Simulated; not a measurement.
# Quasiparticle gap of BP (honeycomb bilayer)

How far does one-shot GW move the PBEsol gap of BP (honeycomb bilayer)?

Calculated with an electronic-structure code; PBEsol, then G0W0 on it, plane waves, PAW.

In doubt: masses and optical values from hybrid runs of this build are listed as unsure (in some of the runs), which bears on the screening that GW takes from such a start.

## Step 1: The structure

The cell holds 4 atoms: 2 B and 2 P. Cell: a = 3.192 Å, b = 3.192 Å, c = 30.200 Å, α = 90.0°, β = 90.0°, γ = 120.0°. Regions: layer 1 (BP-hc), 2 atoms (1 B and 1 P); layer 2 (BP-hc), 2 atoms (1 B and 1 P). Vacuum lies along c.

The structure was relaxed with PBEsol-D3(BJ). The runs that relaxed it are not among those shown. The Coulomb interaction is cut off across the vacuum.

The logs state that the PAW files were generated under PBE.

## Step 2: The PBEsol band structure

Levels along a band path and on the mesh show where this functional puts the band edges.

This step: DFT, PBEsol, plane waves, PAW; PAW set soft_1.

Contents of input.yaml:

```yaml
crystal:
  lattice:
    - [3.1917572762, 0.0, 0.0]
    - [-1.5958786381, 2.7641428839, 0.0]
    - [0.0, 0.0, 30.2]
  atoms:
    - { symbol: B, position: [0.3333333333, 0.6666666667, 0.4431928281] }
    - { symbol: P, position: [0.6666666667, 0.3333333333, 0.4424602875] }
    - { symbol: B, position: [0.0, 0.0, 0.5575397125] }
    - { symbol: P, position: [0.3333333333, 0.6666666667, 0.5565501391] }
  periodic: [true, true, false]
kpoints:
  mp_grid: { grid: [9, 9, 1] }
  band_path:
    path:
      - [0, 0, 0]
      - [0.5, 0, 0]
      - [0.3333333333333, 0.3333333333333, 0]
      - [0, 0, 0]
    npoints: 10
hamiltonian:
  xc: pbesol
  pseudopotentials: { kind: paw, paw: { folder: soft_1 }, xc_functional: pbe }
scf:
  occupations: { method: fermi_dirac, width: 0.02 }
  n_extra_bands: 5
output:
  eigenvalues: true
  write_density: true
  write_potential: true
  elf: true
  volumetric_format: npy
```

The run is started by

```bash
> dft run input.yaml --threads 4 --pin off --max-ram 17510MiB --backend cpu --events-out ev --progress --plain --runs-dir out
```

Numbers of over 12 decimals in the logs are rounded to 6 here.

Output:

```text
scf.n_extra_bands = 5 over 8 filled bands (N_el = 16.0): the run solves 13 bands
Engine: dft, x86_64-unknown-linux-gnu
Pseudopotentials: kind: paw
Pseudopotential: B, paw, valence charge 3, recommended cutoff 420 eV (normal), soft_1/B.paw
Pseudopotential: P, paw, valence charge 5, recommended cutoff 420 eV (normal), soft_1/P.paw
Functional definition: PBEsol
  exchange = pbesol_x
  correlation = pbesol_c
Crystal: 4 atoms, lattice volume = 266.439 Å³
Basis set: ecut = 420 eV, 5273 PW (Γ)
Bands: 13, of which v1, the nominal top of the filled ones, is band 8 counted from 1 (7 counted from 0)
Symmetry: 6 space group operations
Space group: P3m1 (ITA 156), of the structure as read, at distance tolerance 6.4e-5 Å
k-points: 12 of 81 (time reversal used)
Non-local potential: B, projectors of the file, l = 0: 2, l = 1: 2, l = 2: 1
Non-local potential: P, projectors of the file, l = 0: 2, l = 1: 2, l = 2: 1
PAW form: soft (Blöchl's): semilocal exchange-correlation on the pseudo side does not see the compensation charge
PAW frozen core: B, regenerated for the run's functional, and the local potential with it (the file was generated under x = pbe(κ = 0.804, μ = 0.219515), c = pbe(β = 0.066725))
PAW frozen core: P, regenerated for the run's functional, and the local potential with it (the file was generated under x = pbe(κ = 0.804, μ = 0.219515), c = pbe(β = 0.066725))
PAW one-centre angular grid: B, 110 points (default); XC on 64 Gauss nodes
PAW one-centre angular grid: P, 110 points (default); XC on 64 Gauss nodes
Initial density: superposition of atomic densities (neutral atoms: chi_scale 0, normalization atom)
Initial wavefunctions: pseudopotential atomic-orbital guess
Functional: x = pbesol(κ = 0.804, μ = 0.123457), c = pbesol(β = 0.046)
SCF iter   1: F=—  HF=-1786.891983 eV  |F-HF|=—  |Δ(HF+E_count)|=         —  Δρ=3.91e-2  dr2=4.75e0  ethr=3.10e-3  ⟨swp⟩=14.2  Hψ=1998  notcnv=0
preconditioner: auto → LDOS  [metal: Δε(μ)=0.040 eV  Ē_g=10.780 eV  σ=0.020 eV  W_gap=0.47  n_scr=16 (ndim 8)  ℏωp=9.1 eV  f_vac=0.717  D(μ)=0.97/eV (n_scr^D=6)  β→1.0]
SCF iter   2: F=—  HF=-1786.185896 eV  |F-HF|=—  |Δ(HF+E_count)|=   7.06e-1  Δρ=2.64e-2  dr2=3.14e0  ethr=3.10e-3  ⟨swp⟩=5.6  Hψ=606  notcnv=0  defer=12
SCF iter   3: F=—  HF=-1785.279007 eV  |F-HF|=—  |Δ(HF+E_count)|=   9.07e-1  Δρ=3.75e-3  dr2=5.48e-2  ethr=3.10e-3  ⟨swp⟩=4.8  Hψ=526  notcnv=0  defer=11
SCF iter   4: F=—  HF=-1785.279613 eV  |F-HF|=—  |Δ(HF+E_count)|=   6.06e-4  Δρ=1.42e-3  dr2=3.94e-2  ethr=3.42e-4  ⟨swp⟩=4.0  Hψ=467  notcnv=0  defer=11
SCF iter   5: F=—  HF=-1785.275077 eV  |F-HF|=—  |Δ(HF+E_count)|=   4.54e-3  Δρ=7.33e-4  dr2=1.35e-2  ethr=2.47e-4  ⟨swp⟩=4.5  Hψ=354  notcnv=0  defer=11
SCF iter   6: F=—  HF=-1785.273553 eV  |F-HF|=—  |Δ(HF+E_count)|=   1.52e-3  Δρ=3.15e-4  dr2=1.81e-3  ethr=8.44e-5  ⟨swp⟩=2.8  Hψ=243  notcnv=0  defer=11
SCF iter   7: F=—  HF=-1785.273579 eV  |F-HF|=—  |Δ(HF+E_count)|=   2.60e-5  Δρ=8.72e-5  dr2=4.61e-5  ethr=1.13e-5  ⟨swp⟩=3.2  Hψ=341  notcnv=0  defer=11
SCF iter   8: F=—  HF=-1785.273595 eV  |F-HF|=—  |Δ(HF+E_count)|=   1.59e-5  Δρ=3.74e-5  dr2=7.09e-6  ethr=2.88e-7  ⟨swp⟩=3.5  Hψ=327  notcnv=0  defer=11
SCF iter   9: F=—  HF=-1785.273595 eV  |F-HF|=—  |Δ(HF+E_count)|=   4.01e-7  Δρ=1.77e-5  dr2=3.87e-6  ethr=4.43e-8  ⟨swp⟩=3.2  Hψ=300  notcnv=0  defer=11
SCF iter  10: F=—  HF=-1785.273595 eV  |F-HF|=—  |Δ(HF+E_count)|=   6.08e-7  Δρ=8.59e-6  dr2=7.78e-7  ethr=2.42e-8  ⟨swp⟩=2.7  Hψ=217  notcnv=0  defer=11
SCF iter  11: F=-1785.273595 eV  HF=-1785.273595 eV  |F-HF|=7.18e-8  |Δ(HF+E_count)|=   9.02e-8  Δρ=3.01e-6  dr2=9.32e-8  ethr=6.25e-10  ⟨swp⟩=13.8  Hψ=1270  notcnv=0
SCF 1 converged in 11 iterations: F = -1785.273595 eV  dr2 = 9.32e-8
  greatest PAW one-centre occupation: 0.767 electrons in one spin orbital (limit 2), on the P atom at site 3 (counted from 0), in its partial waves of l = 0
NSCF: frozen V_eff on 31 k-points
WARN: The output density's exchange-correlation potential varies sharply where the density is thin. Do not read a vacuum level from v_tot or v_xc, or from such a field of the output density. On a cell that repeats whose density bears no net charge and no dipole along the vacuum's axis use v_es (v_loc + v_h of the components); under efield.dipole_correction with no amplitude use v_es + v_field, which holds any externa [...]
SCF converged after 11 iterations
Free energy (F): -1785.273595 eV
Harris-Foulkes:  -1785.273595 eV  (|F-HF|=7.18e-8)
Internal energy: -1785.273595 eV  (E = F + TS)
E sigma→0 (E₀):  -1785.273595 eV
Fermi energy:    -4.838683 eV
--- Per-component energies (eV) ---
  E_band       = -180.230438
  E_kinetic    = 236.245437
  E_local      = -14620.550985  (includes V_loc(G=0)·N_el)
  E_nonlocal   = 81.906152
  E_hartree    = 7170.274652
  E_xc         = -208.589291
  E_vxc        = -197.688520  (∫ρ·V_xc dr)
  E_paw        = -1236.715488  (= ΣΔE_a)
  E_vpaw       = -20.698325  (= ΣTr[D̂ρ^β])
  E_aug_tail   = 0.000012  (compensation charges beyond the density's cutoff)
  E_ewald      = 6792.034301
  E_core_change = 0.121614  (= ΣΔE_core)
  E_smearing   = -0.000000  (= −TS)
  E_closure    = -0.000000  (closes the sum)
  Σ components = -1785.273595   (vs F -1785.273595, Δ=0.00e0)
--- Band table (eV; the first three rows and the last of 12) ---
  k-point 0: bands = [... 4 lower, -6.9162, -6.9162, -6.7254, -6.7254, -1.3270 (-1.3271°), -0.6377, -0.6377, -0.5363, ... 1 higher]
  k-point 1: bands = [... 4 lower, -7.8361, -7.6258, -7.2760, -7.0740, -1.1655 (-1.1656°), -0.9780 (-0.9780°), -0.7069 (-0.7070°), -0.2765, ... 1 higher]
  k-point 2: bands = [... 4 lower, -9.3696, -7.9816, -7.8251, -7.7661, -1.6921, -1.3593, -0.3851 (-0.3852°), 0.0931, ... 1 higher]
  k-point 11: bands = [... 4 lower, -11.6851, -11.4918, -5.6643, -5.1772, -4.5001, -3.8992, 0.8516, 1.2351, ... 1 higher]
  ° read free of the cell's end (the report's vacuum.weakly_bound_levels)
```

Elapsed: 2.1 s, on 4 threads of Intel Xeon 6975P-C (Granite Rapids), shared host; peak memory 0.51 GiB.

Reading the cycles: dr2 is the Hartree energy of the density residual (eV), the measure of convergence; HF is the Harris–Foulkes estimate of the energy, which meets the free energy F at convergence.

This step gave:

| Property | Result |
| --- | --- |
| filled bands | 8 |
| gap | 0.6771 eV |
| valence top at | K |
| conduction bottom at | K |
| least direct gap | 0.6771 eV |
| cell height | 30.2 Å |
| thickness between outer atoms | 3.475 Å |
| ionisation potential (top face) | 5.083 eV |
| electron affinity (top face) | 4.406 eV |

Over mesh and path the gap is 0.677 eV, direct, at k = (0.333, 0.333, 0.000). The program's warnings for this run: xc potential rough in thin density.

The electronic bands at the labelled points (eV, zero at the top of the highest nominally filled band; v1 is the highest filled band, c1 the lowest empty one):

```csv
point,v4,v3,v2,v1,c1,c2,c3,c4
Γ,-1.74,-1.74,-1.55,-1.55,3.85,4.54,4.54,4.64
halfway,-3.99,-2.98,-2.76,-2.45,3.32,3.67,4.67,5.06
M,-3.79,-3.56,-1.60,-0.89,1.31,1.72,2.64,3.04
halfway,-5.20,-4.96,-1.25,-0.56,1.33,1.55,4.64,5.03
K,-6.51,-6.31,-0.49,0.00,0.68,1.28,6.03,6.41
halfway,-3.95,-3.75,-3.64,-2.13,4.08,4.62,4.96,5.04
Γ,-1.74,-1.74,-1.55,-1.55,3.85,4.54,4.54,4.64
```

ELF in the ca plane at fractional y = 0.667, with atoms of B and P within 0.2 Å of it. It is the smooth field of the valence electrons, not physical close to the nuclei.

Ten even steps from '0' (0.00) to '9' (0.82), each cell a mean:
```
00000000000000000135677775201367765310000000
00000000000000000135677765201356765310000000
00000000000000000135799986202689997531000000
00000000000000000125788885214898899852100000
00000000000000000124531255216971059974100000
00000000000000000124530144216971049974100000
00000000000000000125787875214897689853100000
00000000000000000125799986202699998631000000
```
Columns run along c (16.0 Å, from fractional 0.18 to 0.71 of the cell), rows up along a (3.2 Å). Atoms in or near the plane, at fractional coordinates: B at (0.44, 0.33), P at (0.56, 0.33).

Valence density in the ca plane at fractional y = 0.667, with atoms of B and P within 0.2 Å of it. It is the smooth field of the valence electrons, not physical close to the nuclei.

Values in e/Å³, 5 rows by 16 columns, each cell a mean:
```
0.00 0.00 0.00 0.00 0.00 0.00 0.02 0.24 0.40 0.10 0.08 0.35 0.19 0.02 0.00 0.00
0.00 0.00 0.00 0.00 0.00 0.00 0.02 0.27 0.49 0.11 0.11 0.50 0.27 0.02 0.00 0.00
0.00 0.00 0.00 0.00 0.00 0.00 0.02 0.33 0.63 0.13 0.21 0.55 0.43 0.04 0.00 0.00
0.00 0.00 0.00 0.00 0.00 0.00 0.02 0.33 0.57 0.14 0.24 0.43 0.44 0.04 0.00 0.00
0.00 0.00 0.00 0.00 0.00 0.00 0.02 0.29 0.57 0.12 0.15 0.61 0.34 0.03 0.00 0.00
```
Columns run along c (16.0 Å, from fractional 0.18 to 0.71 of the cell), rows up along a (3.2 Å). Atoms in or near the plane, at fractional coordinates: B at (0.44, 0.33), P at (0.56, 0.33).

## Step 3: One-shot GW

G0W0 replaces the xc potential by a self-energy built once from the orbitals of the start. Levels are corrected in the window of bands that the input names, at points of the mesh.

This step: G0W0 on PBEsol, plane waves, PAW; PAW set soft_1.

input.yaml, the sections that differ from step 2:

```yaml
kpoints:
  mp_grid: { grid: [6, 6, 1] }
scf:
  occupations: { method: fixed }
  convergence: { dr2_threshold: 1.0e-10 }
gw:
  n_empty_bands: 392
  ecut_chi: 75.0
  qp_bands: [v2, c2]
  qp_kpoints: band_edges
  screening: { model: contour_deformation }
# crystal, hamiltonian: as in step 2
# output: removed
```

Output:

```text
[...]
Crystal: 4 atoms, lattice volume = 266.439 Å³
Basis set: ecut = 420 eV, 5273 PW (Γ)
Bands: 12, of which v1, the nominal top of the filled ones, is band 8 counted from 1 (7 counted from 0)
[... 1 set-up line as in the run before ...]
[...]
k-points: 7 of 36 (time reversal used)
[...]
SCF iter   1: F=—  HF=-1786.865341 eV  |F-HF|=—  |Δ(HF+E_count)|=         —  Δρ=3.88e-2  dr2=4.66e0  ethr=3.10e-3  ⟨swp⟩=7.7  Hψ=695  notcnv=0  defer=11
[...]
SCF iter  15: F=-1785.257171 eV  HF=-1785.257171 eV  |F-HF|=4.37e-11  |Δ(HF+E_count)|=  2.55e-11  Δρ=1.16e-7  dr2=7.58e-11  ethr=1.00e-12  ⟨swp⟩=12.7  Hψ=675  notcnv=0
SCF 1 converged in 15 iterations: F = -1785.257171 eV  dr2 = 7.58e-11
[...]
NSCF: frozen V_eff on 7 k-points
G₀W₀ screening: q 1/7
[... further progress lines ...]
SCF converged after 15 iterations
Free energy (F): -1785.257171 eV
[...]
Internal energy: -1785.257171 eV  (E = F + TS)
E sigma→0 (E₀):  -1785.257171 eV
Fermi energy:    -5.127817 eV
[...]
--- Band table (eV; the first three rows and the last of 7) ---
  k-point 0: bands = [... 4 lower, -6.9708, -6.9708, -6.6709, -6.6709, -1.3382 (-1.3384°), -0.6878, -0.6878, -0.5303]
  k-point 1: bands = [... 4 lower, -8.4762, -8.1556, -7.6719, -7.3599, -1.4012 (-1.4012°), -1.0594 (-1.0594°), -0.7242, 0.0149]
  k-point 2: bands = [... 4 lower, -8.6404, -8.3852, -8.3197, -6.9084, -2.3672, -2.1617, -1.7622, -1.1353]
  k-point 6: bands = [... 4 lower, -11.7392, -11.4386, -5.6892, -5.1278, -4.5528, -3.8713, 0.8275, 1.2747]
  ° read free of the cell's end (the report's vacuum.weakly_bound_levels)
--- G₀W₀: contour deformation, 7 samples at zero and on the imaginary axis and 2 off it, 36 q-points, 392 empty bands' worth ---
  eigenvalues of the whole cell's RPA ε∞ on this k-mesh (on a slab, of 1 + 4πα/V) = 1.1796, 7.1347, 7.1347; static W/v taken at q = 0 is 0.347677
  gw.qp_kpoints: band_edges: 5 of 7 stored k-points solved, in 1 pass; an edge of the gap read off the rows below is read off those points alone
    valence top: of the k-points left out ik 2 came nearest to being solved in a further pass, in band 8 (counted from 1, as in the quasiparticle table): it holds the edge there only if its correction is more favourable than any solved in that band by at least 1.781 eV; those differ by 0.072 eV
    conduction bottom: of the k-points left out ik 2 came nearest to being solved in a further pass, in band 9 (counted from 1, as in the quasiparticle table): it holds the edge there only if its correction is more favourable than any solved in that band by at least 1.924 eV; those differ by 0.500 eV
  `?` marks the rows in doubt; gw_qp.tsv's column doubts and the gw_qp event give each row's grounds
    ik  band        ε_KS         Σx   Σc(E_QP)       V_xc       Z   E_QP_lin       E_QP  E_QP is
     0     7     -6.6709   -17.7933     2.3490   -15.1579  0.6539    -6.9712    -6.9573  root
     0     8     -6.6709   -17.7933     2.3490   -15.1579  0.6539    -6.9712    -6.9573  root
     0     9     -1.3382    -2.4541    -2.9260    -5.3730  0.7237    -1.3454    -1.3454  root
     0    10     -0.6878    -7.7771    -5.0111   -13.3093  0.6373    -0.0587    -0.1666  root ?
     1     7     -7.6719   -17.7768     2.5752   -14.9075  0.6377    -7.9809    -7.9661  root
     1     8     -7.3599   -17.7872     2.5536   -14.9326  0.6432    -7.6761    -7.6609  root
     1     9     -1.4012    -7.4927    -4.7638   -12.7493  0.6506    -0.8332    -0.9085  root ?
     1    10     -1.0594    -6.8675    -4.5442   -11.8702  0.6547    -0.5485    -0.6009  root ?
     3     7     -6.7856   -13.5987     1.4973   -11.8610  0.6310    -7.0365    -7.0260  root
     3     8     -6.0573   -13.3945     1.1169   -12.0456  0.6426    -6.2969    -6.2892  root
     3     9     -3.8840    -7.5617    -3.4631   -11.2678  0.6584    -3.6328    -3.6410  root
     3    10     -3.4444    -7.5988    -3.6255   -11.4949  0.6442    -3.1690    -3.1737  root
     5     7     -7.1155   -13.4466     1.6473   -11.5587  0.6236    -7.3648    -7.3561  root
     5     8     -5.8871   -13.5973     1.0275   -12.3388  0.6447    -6.1256    -6.1180  root
     5     9     -3.5890    -7.5060    -3.6191   -11.3918  0.6513    -3.3124    -3.3224  root
     5    10     -2.7939    -7.7587    -3.9785   -12.0190  0.6327    -2.5005    -2.5122  root
     6     7     -5.6892   -12.8924     0.4688   -12.2612  0.6543    -5.8548    -5.8515  root
     6     8     -5.1278   -13.6559     0.7224   -12.7049  0.6526    -5.3638    -5.3564  root
     6     9     -4.5528    -7.6197    -3.2023   -11.0764  0.6545    -4.2887    -4.2983  root
     6    10     -3.8713    -8.4137    -3.2082   -11.8558  0.6554    -3.6297    -3.6373  root
```

The job ended after 47 s (4 threads; peak memory 3.2 GiB).

Numbers from this step:

- bands summed: 400
- plane waves in the screening matrix: 379
- q-points in the mesh: 36
- G0W0 gap over the corrected points: 1.058 eV
- k of the valence top: 0.3333, 0.3333, 0
- k of the conduction bottom: 0.3333, 0.3333, 0
- starting gap on the mesh: 0.5750 eV
- Z at the valence top: 0.6526
- Z at the conduction bottom: 0.6545
- least direct G0W0 gap over the corrected points: 1.058 eV

Over 5 of 7 irreducible mesh points the G0W0 gap is 1.058 eV, direct, at k = (0.333, 0.333, 0.000). The PBEsol gap of this run on the mesh is 0.575 eV. The two states that bound the G0W0 gap lie that far apart at the start, so the correction of the gap is 1.058 − 0.575 = +0.483 eV. The start of this run differs from the step before in mesh (9×9×1 and 6×6×1). The program marks 3 of the 20 corrected levels as in doubt (energies apart, Σc rises), neither edge state among them.

Labels follow the order of the start: v1 is the top filled band, c1 the lowest empty one; levels that stay degenerate share a row, the window can cut a multiplet, doubted levels are not marked in this list, bands outside the window were not corrected, and the list may be a part of the corrected levels. Levels before and after the correction, in eV, zero at the valence-band top of each column:

```csv
,conduction bottom,valence top
Kohn-Sham,0.58,0.00
G0W0,1.06,0.00
```

```csv
,level,occupation,energy (eV)
Kohn-Sham,(0.333 0.333 0) v2,2,-0.561
Kohn-Sham,(0.333 0.333 0) v1,2,0.000
Kohn-Sham,(0.333 0.333 0) c1,0,0.575
Kohn-Sham,(0.333 0.333 0) c2,0,1.257
G0W0,(0.333 0.333 0) v2,2,-0.495
G0W0,(0.333 0.333 0) v1,2,0.000
G0W0,(0.333 0.333 0) c1,0,1.058
G0W0,(0.333 0.333 0) c2,0,1.719
```

The parts of the quasiparticle energy for the two states that bound the G0W0 gap, in eV on the run's own scale (QP = start + Σx + Σc − Vxc, with Σc at the quasiparticle energy):

```csv
edge,k,band,start,Σx,Σc,Vxc,Z,QP
valence top,"(0.333, 0.333, 0.000)",8,−5.128,−13.656,0.722,−12.705,0.653,−5.356
conduction bottom,"(0.333, 0.333, 0.000)",9,−4.553,−7.620,−3.202,−11.076,0.654,−4.298
```

## Step 4: Side by side

Each gap is the least one over the points named; times are wall times on shared hosts, not benchmarks. A G0W0 time includes the run's own self-consistent start. Rows marked * are further runs, not shown as steps, whose inputs differ from the G0W0 step on the same start in the columns given; solver thresholds can differ too. Rows marked ? have an edge level that the program doubts.

```csv
level,mesh,"files, cutoff","bands summed, screening",points,gap (eV),valence top,conduction bottom,least direct gap (eV),time
PBEsol,9×9×1,"soft_1 PAW, 420 eV",-,mesh and path,0.677,"(0.333, 0.333, 0.000)","(0.333, 0.333, 0.000)",0.677,2.1 s
G0W0@PBEsol*?,6×6×1,"soft_1 PAW, 420 eV","166, 41 eV",5 of 7 irreducible mesh points,1.035,"(0.333, 0.333, 0.000)","(0.333, 0.333, 0.000)",1.035,10 s
G0W0@PBEsol,6×6×1,"soft_1 PAW, 420 eV","400, 75 eV",5 of 7 irreducible mesh points,1.058,"(0.333, 0.333, 0.000)","(0.333, 0.333, 0.000)",1.058,47 s
```

## Step 5: Summary of results

| Quantity | Value |
| --- | --- |
| PBEsol gap over mesh and path | 0.677 eV, direct, at k = (0.333, 0.333, 0.000) |
| G0W0@PBEsol gap over 5 of 7 irreducible mesh points | 1.058 eV, direct, at k = (0.333, 0.333, 0.000) |
| GW settings | 6×6×1 mesh, 392 empty bands, screening to 75 eV, PAW set soft_1 files |
| known limits | finite bands, screening cutoff and k mesh; no spin-orbit coupling in G0W0 |

What this shows: Over 5 of 7 irreducible mesh points the G0W0 gap is 1.058 eV, direct, at k = (0.333, 0.333, 0.000). The PBEsol gap of this run on the mesh is 0.575 eV. The two states that bound the G0W0 gap lie that far apart at the start, so the correction of the gap is 1.058 − 0.575 = +0.483 eV. The valence state moves by −5.356 − (−5.128) = −0.228 eV and the conduction state by −4.298 − (−4.553) = +0.255 eV, on the run's own scale; how far single levels stand from their limit in bands is not shown. Both edges that PBEsol shows over mesh and path lie at k points where levels were corrected. Levels at other points were not corrected, so a lower G0W0 gap elsewhere in the zone is not ruled out. From 166 bands and 41 eV to 400 bands and 75 eV the gap moves by 1.058 − 1.035 = +0.023 eV; bands and screening cutoff rise together, so their parts are not told apart. Two runs can't test a law of convergence, so the limit is not known. G0W0 on other starts in this series, not shown as steps and not all at these settings: 1.454 eV on HSE06 (6×6×1, soft_1 PAW, 190 bands, 45 eV). For the G0W0 step: the program marks 3 of the 20 corrected levels as in doubt (energies apart, Σc rises), neither edge state among them. The G0W0 runs are scalar-relativistic. No pair of G0W0 runs that differ in the mesh alone is shown (6×6×1 is a supercell whose nearest images lie 19 Å apart), so the error from the mesh is not known here. G0W0 is shown with one set of atomic data (soft_1 PAW), so the error from the files is not known here.

[Paths, hosts, dates, memory and timing lines, banners, echoed tables and standing remarks are left out of the program output.]

[Logs are printed without paths, hosts, clocks, repeated set-up lines and the standing remarks that a program may print on its own settings, such as how far it seeks lower states.]

[Runs of the session that timed out or met a known fault of the program may be left out.]

[Cells called generated may have been cut or substituted from an entry of the Crystallography Open Database or the Materials Project.]

[Hosts, paths, dates, database ids (printed as entryN), source tags and the programs' standing remarks are cut or masked in the printed files.]
